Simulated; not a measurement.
# Simulated STM of C2H2 on Mg(0001), top site, part 3 of 3

What would an STM show on C2H2 on Mg(0001), top site at several biases?

Plane-wave DFT, PBE-D3(BJ), built-in PAW (the session's first sound run).

So far, work function, upper face (eV): step 2 (relaxation) 3.48.

## Step 3: Band densities for the images (continued)

Level of this step: plane-wave DFT, PBE-D3(BJ), built-in PAW; Tersoff-Hamann images.

Band density in the ca plane at fractional y = 0.000, with atoms of Mg and C and H within 0.2 Å of it.

Values in units of 1e-2 Å⁻³, 13 rows by 16 columns, each cell a mean:
```
2.7 2.5 3.3 4.8 4.4 3.1 2.5 1.8 0.6 3.0 1.4 0.1 0.0 0.0 0.0 0.0
3.4 4.1 3.4 3.9 3.7 3.2 4.3 3.2 0.8 1.3 0.7 0.1 0.0 0.0 0.0 0.0
3.3 4.2 3.4 3.8 3.8 3.3 4.3 3.5 1.0 0.2 0.1 0.0 0.0 0.0 0.0 0.0
2.7 2.5 3.3 4.6 4.7 3.3 2.5 3.0 1.2 0.2 0.0 0.0 0.0 0.0 0.0 0.0
2.4 3.0 3.2 4.7 4.9 3.3 3.0 2.6 1.2 0.2 0.0 0.0 0.0 0.0 0.0 0.0
3.2 3.5 3.5 4.1 4.2 3.7 3.5 3.3 1.1 0.2 0.0 0.0 0.0 0.0 0.0 0.0
3.3 4.3 3.5 3.5 3.6 3.6 4.3 3.4 1.1 0.2 0.0 0.0 0.0 0.0 0.0 0.0
3.0 2.9 3.5 4.3 4.5 3.6 2.8 3.2 1.2 0.2 0.0 0.0 0.0 0.0 0.0 0.0
2.3 3.2 3.1 4.7 4.9 3.3 3.3 2.6 1.2 0.2 0.0 0.0 0.0 0.0 0.0 0.0
3.0 2.7 3.3 4.4 4.5 3.4 2.8 3.3 1.1 0.2 0.0 0.0 0.0 0.0 0.0 0.0
3.4 4.4 3.4 3.7 3.5 3.3 4.5 3.5 0.9 0.4 0.2 0.0 0.0 0.0 0.0 0.0
3.3 3.7 3.4 4.2 3.9 3.2 3.8 2.9 0.8 2.1 1.0 0.1 0.0 0.0 0.0 0.0
2.5 2.9 3.2 4.9 4.5 3.1 2.7 1.5 0.5 2.4 1.3 0.1 0.0 0.0 0.0 0.0
```
Columns run along c (16.0 Å, from fractional 0.29 to 0.92 of the cell), rows up along a (9.6 Å). Atoms in or near the plane, at fractional coordinates: Mg at (0.34, 0.00), Mg at (0.34, 0.33), Mg at (0.34, 0.67), Mg at (0.55, 0.00), Mg at (0.54, 0.33), Mg at (0.54, 0.67), C at (0.66, 0.06), C at (0.66, 0.94), H at (0.67, 0.83), H at (0.67, 0.17).

By hand: a state at energy E under a flat barrier decays with κ = 0.512 √(barrier in eV) Å⁻¹. For the window at +0.3 V the mean barrier is 3.50 − (+0.15) = 3.35 eV, so κ = 0.94 Å⁻¹ for states at the zone centre; the fit gives 1.05 Å⁻¹. It is larger, as for states with momentum along the surface, which decay faster.

Over the biases and setpoints the corrugation runs from 0.47 to 1.4 Å.

## Step 4: Varying the input

A run with a changed input: it repeats the earlier run that gave the images with kpoints.mp_grid.grid from [6, 6, 1] to [2, 2, 1]; its output block differs too.

Contents of input.yaml:

```yaml
crystal:
  lattice:
    - [9.63, 0.0, 0.0]
    - [4.815, 8.3398246384, 0.0]
    - [0.0, 0.0, 25.11304]
  atoms:
    - { symbol: Mg, position: [0.0, 0.0, 0.338469576] }
    - { symbol: Mg, position: [0.0, 0.33333333, 0.338469576] }
    - { symbol: Mg, position: [0.0, 0.66666667, 0.338469576] }
    - { symbol: Mg, position: [0.33333333, 0.0, 0.338469576] }
    - { symbol: Mg, position: [0.333333335, 0.33333333, 0.338469576] }
    - { symbol: Mg, position: [0.33333333, 0.66666667, 0.338469576] }
    - { symbol: Mg, position: [0.66666667, 0.0, 0.338469576] }
    - { symbol: Mg, position: [0.66666667, 0.33333333, 0.338469576] }
    - { symbol: Mg, position: [0.666666665, 0.66666667, 0.338469576] }
    - { symbol: Mg, position: [0.2226406727, 0.2230642048, 0.4405194278] }
    - { symbol: Mg, position: [0.2227309346, 0.5545381308, 0.4407715964] }
    - { symbol: Mg, position: [0.220946451, 0.8892477525, 0.4413390495] }
    - { symbol: Mg, position: [0.5542951225, 0.2230642048, 0.4405194278] }
    - { symbol: Mg, position: [0.5557629562, 0.5558468702, 0.440815447] }
    - { symbol: Mg, position: [0.5559526724, 0.8880946552, 0.4404153216] }
    - { symbol: Mg, position: [0.8894922831, 0.2210154339, 0.4416980174] }
    - { symbol: Mg, position: [0.8883901736, 0.5558468702, 0.440815447] }
    - { symbol: Mg, position: [0.8898057965, 0.8892477525, 0.4413390495] }
    - { symbol: Mg, position: [1.5821e-06, -3.1641e-06, 0.547560496] }
    - { symbol: Mg, position: [0.0003401592, 0.3341483376, 0.5429225992] }
    - { symbol: Mg, position: [-0.0001360783, 0.6657798208, 0.5429147143] }
    - { symbol: Mg, position: [0.3346575796, 0.0001799398, 0.5417809895] }
    - { symbol: Mg, position: [0.3333959998, 0.3332080004, 0.5437825051] }
    - { symbol: Mg, position: [0.3343562575, 0.6657798208, 0.5429147143] }
    - { symbol: Mg, position: [0.6651624807, 0.0001799398, 0.5417809895] }
    - { symbol: Mg, position: [0.6655115033, 0.3341483376, 0.5429225992] }
    - { symbol: Mg, position: [0.6665379749, 0.6669240502, 0.5435918032] }
    - { symbol: C, position: [0.063593809, -0.0013739134, 0.6645851984] }
    - { symbol: C, position: [0.9377801044, -0.0013739134, 0.6645851984] }
    - { symbol: H, position: [0.8265669077, -0.0013361639, 0.6653994649] }
    - { symbol: H, position: [0.1747692562, -0.0013361639, 0.6653994649] }
kpoints:
  mp_grid: { grid: [2, 2, 1] }
hamiltonian:
  xc: pbe
  dispersion: d3bj
scf:
  occupations: { method: fermi_dirac, width: 0.05 }
  convergence: { dr2_threshold: 1.0e-09 }
  n_extra_bands: 55
efield:
  axis: 3
  dipole_correction: true
  ramp_position: 0.97
  ramp_width: 0.06
output:
  band_densities: [{ e_range: [-1.0, 0] }, { e_range: [0, 1.0] }]
  write_potential: true
  write_density: true
  volumetric_format: npy
basis:
  ecutwfc: "600 eV"
```

Launch:

```sh
$ dft run input.yaml --threads 4 --pin off --max-ram 12288MiB --backend cpu --events-out ev --progress --plain --runs-dir out
```

Numbers of over 12 decimals in the logs are rounded to 6 here.

The program printed:

```text
[...]
Crystal: 31 atoms, lattice volume = 2016.891 Å³
Basis set: ecut = 600 eV, 67415 PW (Γ)
Bands: 195, of which v1, the nominal top of the filled ones, is band 140 counted from 1 (139 counted from 0)
Symmetry: 2 space group operations
[...]
k-points: 3 of 4
[...]
SCF iter   1: F=—  HF=-52473.648637 eV  |F-HF|=—  |Δ(HF+E_count)|=         —  Δρ=1.20e-3  dr2=1.19e-1  ethr=1.77e-3  p=-0.055 e·Å  D=-4.97e-3 V/Å  ΔV_dip=0.12 eV  dr2_dipole=2.52e-2  V_vac-E_F(+/−)=3.90/3.78 eV  ⟨swp⟩=10.3  Hψ=3203  notcnv=0  defer=40
[...]
SCF iter  11: F=-52473.622769 eV  HF=-52473.622769 eV  |F-HF|=2.04e-10  |Δ(HF+E_count)|=  2.18e-11  Δρ=3.94e-8  dr2=1.00e-10  ethr=1.00e-12  p=0.143 e·Å  D=1.28e-2 V/Å  ΔV_dip=-0.32 eV  dr2_dipole=1.41e-11  V_vac-E_F(+/−)=3.51/3.84 eV  ⟨swp⟩=19.3  Hψ=2577  notcnv=0
SCF 1 converged in 11 iterations: F = -52473.622769 eV  dr2 = 1.00e-10
[...]
SCF converged after 11 iterations
Free energy (F): -52473.622769 eV
[...]
Internal energy: -52473.429019 eV  (E = F + TS)
E sigma→0 (E₀):  -52473.525894 eV
Entropy (-TS):   -0.193751 eV (-6.250 meV/atom)
Fermi energy:    -0.603142 eV
Dipole field:    D = 0.012849 V/Å  (p = 0.143210 e·Å, saw-weighted, corrected)
Work function:   Φ+ = 3.5147 eV   Φ− = 3.8374 eV
[...]
--- Band table (eV) ---
  k-point 0: bands = [... 136 lower, -0.9409, -0.8704, -0.8663, -0.7299, -0.7233, -0.0053, 0.0137, 0.2939, ... 51 higher]
  k-point 1: bands = [... 136 lower, -0.9306, -0.8530, -0.7109, -0.5548, -0.5342, -0.5322, -0.5222, 0.0196, ... 51 higher]
  k-point 2: bands = [... 136 lower, -0.9601, -0.8454, -0.7216, -0.5518, -0.5343, -0.5262, -0.5254, 0.0607, ... 51 higher]
--- Band densities, each state counted as filled ---
  window                                       electrons  max residual (eV)  cut levels
  e_range: [-1, 0]                             12.000000             1.9e-6           0
  e_range: [0, 1]                              17.000000             3.7e-4           0
```

Run time: 26 s. Hardware: 4 threads of Intel Xeon 6975P-C (Granite Rapids), shared host; peak memory 7.8 GiB.

```
                                  quantity  this run  earlier run  difference
            work function, upper face (eV)     3.515        3.498       0.017
            work function, lower face (eV)     3.837        3.794       0.043
             dipole along the normal (e·Å)    0.1432       0.1313       0.012
              decay constant at -1 V (Å⁻¹)     1.072        1.079     -0.0067
corrugation at -1 V, setpoint from 3 Å (Å)     1.069        1.007       0.062
              decay constant at +1 V (Å⁻¹)     1.044        1.042      0.0025
corrugation at +1 V, setpoint from 3 Å (Å)     1.387        1.315       0.073
```

What moves beyond 0.01 in its unit (for the dipole 0.5 % and 5e-5 e·Å, for corrugations under 0.1 Å a tenth of their size): dipole along the normal (+0.0119 e·Å), corrugation at +1 V, setpoint from 3 Å (+0.0728 Å), corrugation at -1 V, setpoint from 3 Å (+0.0619 Å), work function, lower face (+0.0434 eV) and work function, upper face (+0.0166 eV).

The change shows in the results, which are not taken further.

## Step 5: A changed input

Another changed input: it repeats the earlier run that gave the images with scf.convergence.dr2_threshold from 1e-09 to 1e-08 and crystal.symmetry to detect: false; its output block differs too.

Changes to input.yaml since step 4:

```diff
@@ -37,4 +37,5 @@
     - { symbol: H, position: [0.1747692562, -0.0013361639, 0.6653994649] }
+  symmetry: { detect: false }
 kpoints:
-  mp_grid: { grid: [2, 2, 1] }
+  mp_grid: { grid: [6, 6, 1] }
 hamiltonian:
@@ -44,3 +45,3 @@
   occupations: { method: fermi_dirac, width: 0.05 }
-  convergence: { dr2_threshold: 1.0e-09 }
+  convergence: { dr2_threshold: 1.0e-08 }
   n_extra_bands: 55
```

The program printed:

```text
[...]
Crystal: 31 atoms, lattice volume = 2016.891 Å³
Basis set: ecut = 600 eV, 67415 PW (Γ)
Bands: 195, of which v1, the nominal top of the filled ones, is band 140 counted from 1 (139 counted from 0)
Symmetry: 1 space group operations
k-points: 20 of 36 (time reversal used)
[...]
SCF iter   1: F=—  HF=-52474.058886 eV  |F-HF|=—  |Δ(HF+E_count)|=         —  Δρ=1.18e-3  dr2=2.17e-1  ethr=1.77e-3  p=-0.055 e·Å  D=-4.97e-3 V/Å  ΔV_dip=0.12 eV  dr2_dipole=2.19e-2  V_vac-E_F(+/−)=3.96/3.84 eV  ⟨swp⟩=9.4  Hψ=19489  notcnv=0  defer=343
[...]
SCF iter   8: F=-52474.016936 eV  HF=-52474.016936 eV  |F-HF|=4.37e-10  |Δ(HF+E_count)|=   1.29e-8  Δρ=2.21e-7  dr2=2.14e-9  ethr=3.57e-12  p=0.131 e·Å  D=1.18e-2 V/Å  ΔV_dip=-0.30 eV  dr2_dipole=5.47e-11  V_vac-E_F(+/−)=3.50/3.79 eV  ⟨swp⟩=19.7  Hψ=21400  notcnv=0
SCF 1 converged in 8 iterations: F = -52474.016936 eV  dr2 = 2.14e-9
[...]
SCF converged after 8 iterations
Free energy (F): -52474.016936 eV
[...]
Internal energy: -52473.879820 eV  (E = F + TS)
E sigma→0 (E₀):  -52473.948378 eV
Entropy (-TS):   -0.137116 eV (-4.423 meV/atom)
Fermi energy:    -0.608195 eV
Dipole field:    D = 0.011785 V/Å  (p = 0.131357 e·Å, saw-weighted, corrected)
Work function:   Φ+ = 3.4980 eV   Φ− = 3.7940 eV
[...]
--- Band table (eV; the first three rows and the last of 20) ---
  k-point 0: bands = [... 136 lower, -0.8490, -0.7928, -0.7893, -0.6698, -0.6632, 0.0374, 0.0574, 0.3331, ... 51 higher]
  k-point 1: bands = [... 136 lower, -0.8509, -0.7241, -0.7202, -0.5541, -0.5354, 0.0370, 0.1738, 0.2284, ... 51 higher]
  k-point 2: bands = [... 136 lower, -1.1225, -0.7371, -0.6838, -0.5882, -0.5862, -0.4499, 0.1189, 0.1363, ... 51 higher]
  k-point 19: bands = [... 136 lower, -0.9146, -0.7993, -0.6790, -0.4802, -0.4610, -0.4532, -0.4512, 0.1067, ... 51 higher]
--- Band densities, each state counted as filled ---
  window                                       electrons  max residual (eV)  cut levels
  e_range: [-1, 0]                             14.277778             7.0e-6           0
  e_range: [0, 1]                              13.666667             5.0e-4           0
```

Elapsed: 3.5 min, on 4 threads; peak memory 10 GiB; 14 min of CPU time.

This step gave:

```yaml
dipole_along_the_normal: 0.1314 e·Å
step_between_the_vacuum_levels: -0.2960 eV
```

Tip height over the top atom over a1 and a2. Constant current at the density 4.065e-06 e/Å^3, sample bias -1 V.

Values in Å, 12 rows by 16 columns, each cell a mean:
```
3.63 3.61 3.52 3.33 3.07 2.85 2.77 2.78 2.79 2.78 2.77 2.83 3.02 3.30 3.48 3.60
3.46 3.49 3.44 3.31 3.11 2.89 2.77 2.76 2.77 2.77 2.76 2.76 2.82 3.01 3.22 3.38
3.15 3.21 3.21 3.14 3.00 2.85 2.75 2.73 2.74 2.75 2.75 2.74 2.73 2.78 2.89 3.04
2.82 2.87 2.90 2.88 2.83 2.76 2.71 2.70 2.71 2.72 2.72 2.72 2.71 2.70 2.72 2.76
2.68 2.69 2.70 2.70 2.70 2.68 2.68 2.68 2.68 2.69 2.69 2.69 2.69 2.69 2.68 2.68
2.67 2.67 2.66 2.66 2.66 2.66 2.67 2.67 2.67 2.67 2.67 2.67 2.67 2.67 2.67 2.67
2.67 2.67 2.67 2.67 2.67 2.67 2.67 2.67 2.67 2.67 2.67 2.66 2.66 2.66 2.67 2.67
2.69 2.69 2.69 2.69 2.70 2.70 2.70 2.69 2.69 2.68 2.69 2.71 2.73 2.73 2.72 2.70
2.85 2.77 2.73 2.72 2.72 2.73 2.73 2.72 2.72 2.72 2.76 2.84 2.92 2.98 2.97 2.92
3.19 3.05 2.88 2.77 2.74 2.75 2.76 2.75 2.74 2.75 2.82 2.97 3.14 3.26 3.30 3.28
3.50 3.38 3.19 2.95 2.80 2.77 2.77 2.78 2.77 2.77 2.83 3.01 3.25 3.43 3.52 3.54
3.64 3.58 3.44 3.20 2.94 2.80 2.78 2.79 2.79 2.78 2.80 2.94 3.20 3.44 3.58 3.64
```
Columns: a1 from 0 to 0.975; rows upwards: a2 from 0 to 0.975.

Tip height over the top atom over a1 and a2. Constant current at the density 6.047e-06 e/Å^3, sample bias +1 V.

Values in Å, 12 rows by 16 columns, each cell a mean:
```
3.70 3.69 3.63 3.46 3.20 2.91 2.74 2.71 2.71 2.71 2.73 2.87 3.15 3.44 3.60 3.68
3.52 3.53 3.51 3.42 3.23 2.99 2.76 2.69 2.67 2.67 2.68 2.72 2.86 3.13 3.34 3.47
3.17 3.20 3.20 3.16 3.07 2.91 2.74 2.65 2.62 2.61 2.61 2.63 2.67 2.79 2.95 3.10
2.76 2.77 2.77 2.77 2.76 2.72 2.65 2.60 2.57 2.55 2.54 2.55 2.57 2.60 2.66 2.72
2.55 2.53 2.50 2.48 2.50 2.53 2.55 2.54 2.52 2.50 2.48 2.48 2.49 2.51 2.53 2.55
2.50 2.48 2.46 2.43 2.43 2.46 2.49 2.50 2.50 2.48 2.46 2.44 2.44 2.46 2.48 2.50
2.50 2.50 2.48 2.46 2.45 2.46 2.47 2.49 2.50 2.50 2.48 2.45 2.44 2.45 2.47 2.49
2.56 2.54 2.53 2.51 2.50 2.50 2.50 2.52 2.53 2.54 2.55 2.55 2.54 2.54 2.55 2.56
2.80 2.70 2.62 2.58 2.57 2.56 2.56 2.57 2.58 2.61 2.69 2.78 2.85 2.88 2.88 2.86
3.23 3.09 2.89 2.71 2.64 2.63 2.63 2.63 2.63 2.66 2.80 3.01 3.18 3.28 3.31 3.29
3.57 3.47 3.29 3.01 2.78 2.69 2.68 2.68 2.68 2.69 2.83 3.09 3.35 3.52 3.58 3.60
3.72 3.67 3.56 3.33 3.02 2.79 2.71 2.71 2.71 2.71 2.79 3.02 3.33 3.56 3.67 3.72
```
Columns: a1 from 0 to 0.975; rows upwards: a2 from 0 to 0.975.

| quantity | this run | earlier run | difference |
| --- | --- | --- | --- |
| work function, upper face (eV) | 3.498 | 3.498 | -2.8e-5 |
| work function, lower face (eV) | 3.794 | 3.794 | 6.3e-5 |
| dipole along the normal (e·Å) | 0.1314 | 0.1313 | 4.1e-5 |
| decay constant at -1 V (Å⁻¹) | 1.079 | 1.079 | 1.9e-6 |
| corrugation at -1 V, setpoint from 3 Å (Å) | 1.007 | 1.007 | 2.6e-6 |
| decay constant at +1 V (Å⁻¹) | 1.042 | 1.042 | -8.9e-5 |
| corrugation at +1 V, setpoint from 3 Å (Å) | 1.315 | 1.315 | -1.3e-4 |

Nothing in the table moves by 0.01 in its unit (for the dipole 0.5 % and 5e-5 e·Å). The run took 8 SCF cycles against 9.

## Step 6: What came out

```yaml
work_function: 3.50 eV
filled_states_sample_bias_minus_0p3_v_setpoint_the_mean_density_at_3_a: corrugation 1.0 Å, highest over C
filled_states_sample_bias_minus_0p3_v_setpoint_the_mean_density_at_4p5_a: corrugation 0.86 Å, highest over C
filled_states_sample_bias_minus_1_v_setpoint_the_mean_density_at_3_a: corrugation 1.0 Å, highest over C
filled_states_sample_bias_minus_1_v_setpoint_the_mean_density_at_4p5_a: corrugation 0.79 Å, highest over C
filled_states_sample_bias_minus_2_v_setpoint_the_mean_density_at_3_a: corrugation 1.1 Å, highest over C
filled_states_sample_bias_minus_2_v_setpoint_the_mean_density_at_4p5_a: corrugation 0.88 Å, highest over C
empty_states_sample_bias_plus_0p3_v_setpoint_the_mean_density_at_3_a: corrugation 1.4 Å, highest over C
empty_states_sample_bias_plus_0p3_v_setpoint_the_mean_density_at_4p5_a: corrugation 1.2 Å, highest over C
empty_states_sample_bias_plus_1_v_setpoint_the_mean_density_at_3_a: corrugation 1.3 Å, highest over C
empty_states_sample_bias_plus_1_v_setpoint_the_mean_density_at_4p5_a: corrugation 1.2 Å, highest over C
empty_states_sample_bias_plus_2_v_setpoint_the_mean_density_at_3_a: corrugation 0.88 Å, highest over H
empty_states_sample_bias_plus_2_v_setpoint_the_mean_density_at_4p5_a: corrugation 0.47 Å, highest over H
```

**Reading.** The bright spots lie over C in the filled states and over C or, by bias and height, over H in the empty states, with corrugations from 0.47 to 1.4 Å. Between 3 and 5 Å the density falls as exp(−2κz) with κ from 0.70 to 1.11 Å⁻¹, so the current drops by a factor of 4.1 to 9.1 per ångström. The Tersoff-Hamann model takes an s-wave tip and leaves out forces between tip and sample. The in-plane cell was held at the value typed in, not relaxed.

[Logs are printed without paths, hosts, clocks, repeated set-up lines and the standing remarks that a program may print on its own settings, such as how far it seeks lower states.]

[Hosts, paths, dates, database ids (printed as entryN), source tags and the programs' standing remarks are cut or masked in the printed files.]
